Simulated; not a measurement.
## From PBE to G0W0: PtSe2/PtSe2 (aligned bilayer)

Aim: the quasiparticle gap of PtSe2/PtSe2 (aligned bilayer), starting from PBE.

Calculated with an electronic-structure code; PBE, then G0W0 on it, plane waves, PAW.

**1. Starting point**

The cell holds 6 atoms: 2 Pt and 4 Se. Its edges and angles: a = 3.740 Å, b = 3.740 Å, c = 43.900 Å, α = 90.0°, β = 90.0°, γ = 120.0°. It derives from Pt1Se2. Regions: layer 1 (PtSe2), 3 atoms (1 Pt and 2 Se); layer 2 (PtSe2), 3 atoms (1 Pt and 2 Se). Vacuum lies along c.

Structure file:

```cif
data_structure
_symmetry_space_group_name_H-M 'P 1'
_symmetry_Int_Tables_number 1
_cell_length_a 3.7400
_cell_length_b 3.7400
_cell_length_c 43.9000
_cell_angle_alpha 90.000
_cell_angle_beta 90.000
_cell_angle_gamma 120.000
_cell_volume 531.79
loop_
_atom_site_label
_atom_site_type_symbol
_atom_site_fract_x
_atom_site_fract_y
_atom_site_fract_z
_atom_site_occupancy
Pt1 Pt 0.00000 0.00000 0.43485 1
Se2 Se 0.33333 0.66667 0.46469 1
Se3 Se 0.66667 0.33333 0.40501 1
Pt4 Pt 0.00000 0.00000 0.56515 1
Se5 Se 0.66667 0.33333 0.59499 1
Se6 Se 0.33333 0.66667 0.53531 1
```

The start is a generated structure, not a measured one. At the settings of the band run the largest force is still 0.09 eV/Å. Spin-orbit coupling is left out unless a step names it. The Coulomb interaction is cut off across the vacuum.

**2. Relaxation**

Gaps follow bond lengths, so the structure is brought to rest first.

This step: DFT, PBE-D3(BJ), plane waves, PAW; PAW set soft_1.

Input file input.yaml:

```yaml
crystal:
  lattice:
    - [3.74, 0.0, 0.0]
    - [-1.87, 3.2389350102, 0.0]
    - [0.0, 0.0, 43.9]
  atoms:
    - { symbol: Pt, position: [0.0, 0.0, 0.4348519362] }
    - { symbol: Se, position: [0.3333333333, 0.6666666667, 0.4646924829] }
    - { symbol: Se, position: [0.6666666667, 0.3333333333, 0.4050113895] }
    - { symbol: Pt, position: [0.0, 0.0, 0.5651480638] }
    - { symbol: Se, position: [0.6666666667, 0.3333333333, 0.5949886105] }
    - { symbol: Se, position: [0.3333333333, 0.6666666667, 0.5353075171] }
  periodic: [true, true, false]
kpoints:
  mp_grid: { grid: [6, 6, 1] }
hamiltonian:
  xc: pbe
  dispersion: d3bj
  pseudopotentials: { kind: paw, paw: { folder: soft_1 } }
scf:
  occupations: { method: fermi_dirac, width: 0.02 }
relax:
  f_tol: 0.01
  max_steps: 100
```

Started as:

```bash
$ dft run input.yaml --threads 32 --pin off --max-ram 82944MiB --backend cuda --events-out ev --progress --plain --runs-dir out --devices 1 --max-vram 78GiB
```

Numbers of over 12 decimals in the logs are rounded to 6 here.

What it wrote:

```text
The last accepted step is kept in <dir> (removed where the run ends without a failure and the disk answers)
GPUs: using 1 of 1 available (devices: 1).
Engine: dft, aarch64-unknown-linux-gnu
Pseudopotentials: kind: paw
Pseudopotential: Pt, paw, valence charge 18, recommended cutoff 420 eV (normal), soft_1/Pt.paw
Pseudopotential: Se, paw, valence charge 16, recommended cutoff 420 eV (normal), soft_1/Se.paw
Functional definition: PBE
  parameter kappa = 0.804
  parameter beta = 0.066725
  exchange = pbe_x(kappa = kappa, mu = beta*pi^2/3)
  correlation = pbe_c(beta = beta)
[...]
Crystal: 6 atoms, lattice volume = 531.788 Å³
Basis set: ecut = 420 eV, 10467 PW (Γ), exchange–correlation on 50×50×600 points (8 copies of the dense FFT grid, shifted against one another)
Bands: 60, of which v1, the nominal top of the filled ones, is band 50 counted from 1 (49 counted from 0)
Symmetry: 12 space group operations
Space group: P-6m2 (ITA 187), of the structure as read, at distance tolerance 8.1e-5 Å
k-points: 7 of 36 (time reversal used)
Non-local potential: Pt, projectors of the file, l = 0: 3, l = 1: 2, l = 2: 2, l = 3: 1
Non-local potential: Se, projectors of the file, l = 0: 2, l = 1: 2, l = 2: 3, l = 3: 1
PAW form: soft (Blöchl's): semilocal exchange-correlation on the pseudo side does not see the compensation charge
PAW one-centre angular grid: Pt, 590 points (default); XC on 64 Gauss nodes
PAW one-centre angular grid: Se, 590 points (default); XC on 64 Gauss nodes
Initial density: superposition of atomic densities (neutral atoms: chi_scale 0, normalization atom)
Initial wavefunctions: pseudopotential atomic-orbital guess
[...]
Functional: x = pbe(κ = 0.804, μ = 0.219515), c = pbe(β = 0.066725)
SCF iter   1: F=—  HF=-46931.589111 eV  |F-HF|=—  |Δ(HF+E_count)|=         —  Δρ=3.86e-2  dr2=8.75e0  ethr=3.10e-3  ⟨swp⟩=12.7  Hψ=2123  notcnv=0
preconditioner: auto → Resta (q_TF=auto, 2.065 Å⁻¹)  ε∞=2.3  [insulator: Δε(μ)=1.035 eV  Ē_g=9.369 eV  σ=0.020 eV  W_gap=1.00  n_scr=82 (ndim 8)  ℏωp=10.7 eV  f_vac=0.730  D(μ)=0.00/eV (n_scr^D=0)  ε∞_Penn≈2.3  vacuum switching on, ρ_ref=6.4e-3 e/Å³]
SCF iter   2: F=—  HF=-46930.991976 eV  |F-HF|=—  |Δ(HF+E_count)|=   5.97e-1  Δρ=2.21e-2  dr2=5.20e0  ethr=3.10e-3  ⟨swp⟩=4.0  Hψ=1046  notcnv=0  defer=36
[...]
SCF iter   8: F=-46930.014358 eV  HF=-46930.014355 eV  |F-HF|=2.69e-6  |Δ(HF+E_count)|=   1.13e-5  Δρ=1.90e-5  dr2=2.04e-6  ethr=2.50e-9  ⟨swp⟩=5.7  Hψ=2251  notcnv=0
SCF 1 converged in 8 iterations: F = -46930.014358 eV  dr2 = 2.04e-6
  greatest PAW one-centre occupation: 1.000 electrons in one spin orbital (limit 2), on the Pt atom at site 3 (counted from 0), in its partial waves of l = 0
relax step   1: F+E_penalty+E_count = -46930.01435802 eV  Δ(F+E_penalty+E_count) = +0.000e0 eV  max|allowed force component| = 4.906e-1 eV/Å  Δτ_max = 0.0000 Å  (8 SCF iters, dr2 threshold 2.50e-6 eV, accepted)
[...]
relax step   2: F+E_penalty+E_count = -46930.08680652 eV  Δ(F+E_penalty+E_count) = -7.245e-2 eV  max|allowed force component| = 3.461e-1 eV/Å  Δτ_max = 0.1982 Å  (9 SCF iters, dr2 threshold 1.50e-5 eV, accepted)
[...]
relax step   3: F+E_penalty+E_count = -46930.10347096 eV  Δ(F+E_penalty+E_count) = -1.666e-2 eV  max|allowed force component| = 2.052e-1 eV/Å  Δτ_max = 0.1378 Å  (7 SCF iters, dr2 threshold 7.49e-6 eV, accepted)
[...]
relax step   4: F+E_penalty+E_count = -46930.10966011 eV  Δ(F+E_penalty+E_count) = -6.189e-3 eV  max|allowed force component| = 3.207e-2 eV/Å  Δτ_max = 0.0189 Å  (5 SCF iters, dr2 threshold 1.48e-5 eV, accepted)
[...]
relax step   5: F+E_penalty+E_count = -46930.10982695 eV  Δ(F+E_penalty+E_count) = -1.668e-4 eV  max|allowed force component| = 8.024e-4 eV/Å  Δτ_max = 0.0105 Å  (7 SCF iters, accepted)
SCF converged after 7 iterations
Free energy (F): -46930.109827 eV
Harris-Foulkes:  -46930.109827 eV  (|F-HF|=1.65e-8)
Internal energy: -46930.109827 eV  (E = F + TS)
E sigma→0 (E₀):  -46930.109827 eV
Fermi energy:    -4.760826 eV
--- Per-component energies (eV) ---
  E_band       = -3696.469653
  E_kinetic    = 1632.378746
  E_local      = -552618.279311  (includes V_loc(G=0)·N_el)
  E_nonlocal   = -1008.921362
  E_hartree    = 275295.621004
  E_xc         = -804.080827
  E_vxc        = -902.918063  (∫ρ·V_xc dr)
  E_paw        = -27488.926507  (= ΣΔE_a)
  E_vpaw       = -1390.068538  (= ΣTr[D̂ρ^β])
  E_aug_tail   = 0.000762  (compensation charges beyond the density's cutoff)
  E_ewald      = 258064.108825
  E_disp       = -2.011156  (pairwise vdW)
  E_smearing   = -0.000000  (= −TS)
  E_closure    = -0.000000  (closes the sum)
  Σ components = -46930.109827   (vs F -46930.109827, Δ=0.00e0)
--- Forces (eV/Å), atoms counted from 1 ---
  atom   1  Pt     0.00000000    -0.00000000     0.00080240
  atom   2  Se    -0.00000000    -0.00000000    -0.00007575
  atom   3  Se     0.00000000     0.00000000     0.00040362
  atom   4  Pt     0.00000000    -0.00000000    -0.00080240
  atom   5  Se    -0.00000000     0.00000000    -0.00040362
  atom   6  Se    -0.00000000    -0.00000000     0.00007575
  max |Σ_I F_I| component: 5.78e-18 eV/Å
--- Relaxed structure (5 steps of the walk, 5 accepted, 0 SCFs on fresh bases) ---
  F+E_penalty+E_count = -46930.10982695 eV   max|allowed force component| = 8.024e-4 eV/Å
  cell:  # Å, volume = 531.7878 Å³
    - [3.740000, 0.0, 0.0]
    - [-1.870000, 3.238935, 0.0]
    - [0.0, 0.0, 43.9]
  atoms:
    - { symbol: Pt, position: [0, 0, 0.429226] }
    - { symbol: Se, position: [0.333333, 0.666667, 0.458881] }
    - { symbol: Se, position: [0.666667, 0.333333, 0.399464] }
    - { symbol: Pt, position: [0, 0, 0.570774] }
    - { symbol: Se, position: [0.666667, 0.333333, 0.600536] }
    - { symbol: Se, position: [0.333333, 0.666667, 0.541119] }
```

Run time: 3.1 s. Hardware: 1 × NVIDIA GB200 (shared by 2 runs) with 32 threads of Arm Neoverse V2, shared host; peak memory 1.1 GiB.

Step by step:

```
step  energy less that of the first step (eV)  largest force component (eV/Å)
   1                                   0.0000                          0.4906
   2                                  -0.0724                          0.3461
   3                                  -0.0891                          0.2052
   4                                  -0.0953                          0.0321
   5                                  -0.0955                          0.0008
```

The run keeps the 12 symmetry operations that it works with, so distortions that break them were not tested.

The atoms that moved most (Å):

| atom | dx | dy | dz | length |
| --- | --- | --- | --- | --- |
| Se2 | 0.000 | 0.000 | -0.255 | 0.255 |
| Se6 | 0.000 | 0.000 | 0.255 | 0.255 |
| Pt4 | 0.000 | 0.000 | 0.247 | 0.247 |
| Pt1 | 0.000 | 0.000 | -0.247 | 0.247 |
| Se3 | 0.000 | 0.000 | -0.244 | 0.244 |
| Se5 | 0.000 | 0.000 | 0.244 | 0.244 |

Final coordinates:

```cif
data_structure
_symmetry_space_group_name_H-M 'P 1'
_symmetry_Int_Tables_number 1
_cell_length_a 3.7400
_cell_length_b 3.7400
_cell_length_c 43.9000
_cell_angle_alpha 90.000
_cell_angle_beta 90.000
_cell_angle_gamma 120.000
_cell_volume 531.79
loop_
_atom_site_label
_atom_site_type_symbol
_atom_site_fract_x
_atom_site_fract_y
_atom_site_fract_z
_atom_site_occupancy
Pt1 Pt 0.00000 0.00000 0.42923 1
Se2 Se 0.33333 0.66667 0.45888 1
Se3 Se 0.66667 0.33333 0.39946 1
Pt4 Pt 0.00000 0.00000 0.57077 1
Se5 Se 0.66667 0.33333 0.60054 1
Se6 Se 0.33333 0.66667 0.54112 1
```

**3. The PBE band structure**

The cheap functional maps the bands first; the places of the edges decide which points the dearer methods must see.

This step: DFT, PBE, plane waves, PAW; PAW set soft_1.

The cell differs from the one that the last finished run ended in (c 43.900 → 40.900 Å).

Input file input.yaml:

```yaml
crystal:
  lattice:
    - [3.74, 0.0, 0.0]
    - [-1.87, 3.2389350102, 0.0]
    - [0.0, 0.0, 40.9]
  atoms:
    - { symbol: Pt, position: [0.0, 0.0, 0.4240343687] }
    - { symbol: Se, position: [0.3333333333, 0.6666666667, 0.4558646416] }
    - { symbol: Se, position: [0.6666666667, 0.3333333333, 0.3920899919] }
    - { symbol: Pt, position: [0.0, 0.0, 0.5759656313] }
    - { symbol: Se, position: [0.6666666667, 0.3333333333, 0.6079100081] }
    - { symbol: Se, position: [0.3333333333, 0.6666666667, 0.5441353584] }
  periodic: [true, true, false]
kpoints:
  mp_grid: { grid: [6, 6, 1] }
  band_path:
    path:
      - [0, 0, 0]
      - [0.5, 0, 0]
      - [0.3333333333333, 0.3333333333333, 0]
      - [0, 0, 0]
    npoints: 10
hamiltonian:
  xc: pbe
  pseudopotentials: { kind: paw, paw: { folder: soft_1 } }
scf:
  occupations: { method: fermi_dirac, width: 0.02 }
  n_extra_bands: 6
output:
  eigenvalues: true
  forces: true
  stress: true
```

What it wrote:

```text
[...]
GPUs: using 1 of 1 available (devices: 1).
[...]
device memory: the entry about to start is reckoned to put 12.9 GiB on a device that reports 103.6 GiB free (of which the cap on the GPU budget leaves the run 78.0 GiB)
GPU FFT provider: cuFFT
GPU libraries: cuBLAS 13.8.1, cuFFT 12.4.0, cuSOLVER 12.3.2
GPU matrix products: emulated (plane waves: as basis.precision tells), large ones in fixed point in workspaces of 1.00 GiB
Crystal: 6 atoms, lattice volume = 495.447 Å³
Basis set: ecut = 420 eV, 9737 PW (Γ), exchange–correlation on 50×50×576 points (8 copies of the dense FFT grid, shifted against one another)
Bands: 56, of which v1, the nominal top of the filled ones, is band 50 counted from 1 (49 counted from 0)
Symmetry: 12 space group operations
[...]
k-points: 7 of 36 (time reversal used)
[...]
GPU buffer pool allocated for 180000 grid points (all kernels)
GPU transforms: local potential and band sums: pruned to the plane-wave sphere, on 25×25×288
[...]
SCF iter   1: F=—  HF=-46929.712381 eV  |F-HF|=—  |Δ(HF+E_count)|=         —  Δρ=4.05e-2  dr2=8.97e0  ethr=3.10e-3  ⟨swp⟩=11.4  Hψ=1968  notcnv=0
[...]
SCF iter  10: F=-46928.098674 eV  HF=-46928.098674 eV  |F-HF|=1.14e-7  |Δ(HF+E_count)|=   3.12e-7  Δρ=1.62e-6  dr2=3.22e-8  ethr=1.00e-10  ⟨swp⟩=16.0  Hψ=2704  notcnv=0
SCF 1 converged in 10 iterations: F = -46928.098674 eV  dr2 = 3.22e-8
[...]
NSCF: frozen V_eff on 31 k-points, pencils in batches of 32, up to order 248
SCF converged after 10 iterations
Free energy (F): -46928.098674 eV
[...]
Internal energy: -46928.098674 eV  (E = F + TS)
E sigma→0 (E₀):  -46928.098674 eV
Fermi energy:    -4.761121 eV
[...]
--- Forces (eV/Å), atoms counted from 1 ---
  atom   1  Pt    -0.00000000    -0.00000000    -0.05342216
  atom   2  Se     0.00000000    -0.00000000    -0.02237788
  atom   3  Se     0.00000000     0.00000000    -0.08692791
  atom   4  Pt     0.00000000    -0.00000000     0.05342216
  atom   5  Se     0.00000000     0.00000000     0.08692791
  atom   6  Se    -0.00000000    -0.00000000     0.02237788
  max |Σ_I F_I| component: 6.94e-18 eV/Å
--- 2D stress c σ (N/m, compression-positive) ---
        1.254210       0.000000       0.000000
        0.000000       1.254210       0.000000
        0.000000       0.000000       0.000000
  P = ½ c Tr σ = 1.2542 N/m
--- Band table (eV; the first three rows and the last of 7) ---
  k-point 0: bands = [... 46 lower, -5.7830, -5.7701, -5.7187, -5.7187, -2.8180, -2.8180, -2.7157, -2.7157, ... 2 higher]
  k-point 1: bands = [... 46 lower, -5.8940, -5.8520, -5.7922, -5.3497, -4.1611, -3.9456, -3.1320, -3.0264, ... 2 higher]
  k-point 2: bands = [... 46 lower, -6.6111, -6.5638, -6.4829, -6.0260, -4.1540, -3.6324, -3.1851, -3.0605, ... 2 higher]
  k-point 6: bands = [... 46 lower, -6.8871, -6.7050, -6.6707, -6.4830, -4.0902, -4.0849, -3.7606, -3.7023, ... 2 higher]
```

The job ended after 2.5 s (1 × NVIDIA GB200 (shared by 2 runs) with 32 threads; peak memory 1.1 GiB; 7.6 s of CPU time).

Numbers from this step:

```yaml
filled_bands: 50
gap: 0.8237 eV
valence_top_at: k = (0.100, 0.100, 0.000)
conduction_bottom_at: k = (0.250, 0.000, 0.000)
least_direct_gap: 1.001 eV
cell_height: 40.9 Å
thickness_between_outer_atoms: 8.827 Å
ionisation_potential_top_face: 5.325 eV
electron_affinity_top_face: 4.501 eV
```

The gap is indirect, with the least direct gap 0.18 eV higher.

The electronic bands at the labelled points (eV, zero at the top of the highest nominally filled band):

| point | band 47 | band 48 | band 49 | band 50 | band 51 | band 52 | band 53 | band 54 |
| --- | --- | --- | --- | --- | --- | --- | --- | --- |
| Γ | -0.46 | -0.45 | -0.39 | -0.39 | 2.51 | 2.51 | 2.61 | 2.61 |
| halfway | -0.82 | -0.81 | -0.75 | -0.29 | 0.82 | 1.28 | 2.10 | 2.21 |
| M | -2.26 | -2.21 | -1.99 | -1.50 | 1.77 | 2.24 | 2.24 | 2.38 |
| halfway | -1.81 | -1.47 | -1.41 | -1.21 | 1.43 | 1.64 | 1.68 | 2.06 |
| K | -1.56 | -1.38 | -1.35 | -1.16 | 1.23 | 1.24 | 1.56 | 1.62 |
| halfway | -1.20 | -0.98 | -0.61 | -0.17 | 1.23 | 1.34 | 1.46 | 1.70 |
| Γ | -0.46 | -0.45 | -0.39 | -0.39 | 2.51 | 2.51 | 2.61 | 2.61 |

(Part 1 of 2 ends here.)

[Paths, hosts, dates, memory and timing lines, banners, echoed tables and standing remarks are left out of the program output.]

[Logs are printed without paths, hosts, clocks, repeated set-up lines and the standing remarks that a program may print on its own settings, such as how far it seeks lower states.]

[Runs of the session that timed out or met a known fault of the program may be left out.]

[Cells called generated may have been cut or substituted from an entry of the Crystallography Open Database or the Materials Project.]

[Hosts, paths, dates, database ids (printed as entryN), source tags and the programs' standing remarks are cut or masked in the printed files.]
